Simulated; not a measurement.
Records of electronic-structure calculations.

**A ladder of settings on random alloy of the zinc-blende GaP-GaAs line, x = 0.125 (64 atoms)**

The cell holds 64 atoms: 32 Ga, 28 P and 4 As. Its edges and angles: a = 11.080 Å, b = 11.080 Å, c = 11.080 Å, α = 90.0°, β = 90.0°, γ = 90.0°. It derives from GaP (zinc-blende GaP-GaAs) and GaAs, repeated 2×2×2. zinc-blende GaP-GaAs: 64 atoms, 4 of 32 P sites given to As at random, cell and internal coordinates interpolated linearly between the end members (Vegard's rule); not relaxed, displaced by a Gaussian of 0.02 A. Lattice constants are starting values near those of PBE.

| Property | Result |
| --- | --- |
| method | Kohn-Sham DFT, PBE, PAW (set soft_2), plane waves (and 5 further levels or steps) |
| program | unnamed code |
| settings of one run | cutoff 420 eV, 1×1×1 k-mesh, Fermi-Dirac occupations, smearing width 0.05 eV, threads 4, repeats 1×1×1, PAW set soft 2 |
| cost | 8 runs, 14 min in all on 4 threads of Arm Neoverse V1, shared host (the runs of this entry) |
| notes | One k-point samples the zone, so gaps and level spacings can miss the band edges. At 64 atoms the fastest of the runs at a preset level, support functions low, takes roughly 6.7 times the time of plane waves (whose run also made extra analyses, so the like-for-like ratio is larger), in 12 SCF cycles against 8. The geometry was built by rule, was displaced at random and isn’t relaxed at this level: its force components are 0.31 eV/Å r.m.s. The host structure and its lattice constant were typed by rule, without a check against the phase diagram. |
| free energy per atom | -2525.9561 eV/atom |
| density | 4.148 g/cm³ |
| pressure | 0.2817 GPa |
| r.m.s. force component | 0.3086 eV/Å |
| spacing of highest filled and lowest empty level | 1.327 eV |
| wall time of the 7 DFT runs | 14 min |

No finished run tests a higher cutoff or a denser k-mesh on its own, so convergence there is open. Of the numerical variants, support functions medium (0.077 %) and support functions low (0.090 %) stay within 1 % of the reference; cutoff 250 eV (7.1 %) lies over 1 %. Among the changes of functional, dispersion, potentials or spin set against this reference, functional HSE06 moves the forces most, by 14 meV/Å r.m.s. (4.5 %).

[Hosts, paths, dates, database ids (printed as entryN), source tags and the programs' standing remarks are cut or masked in the printed files.]
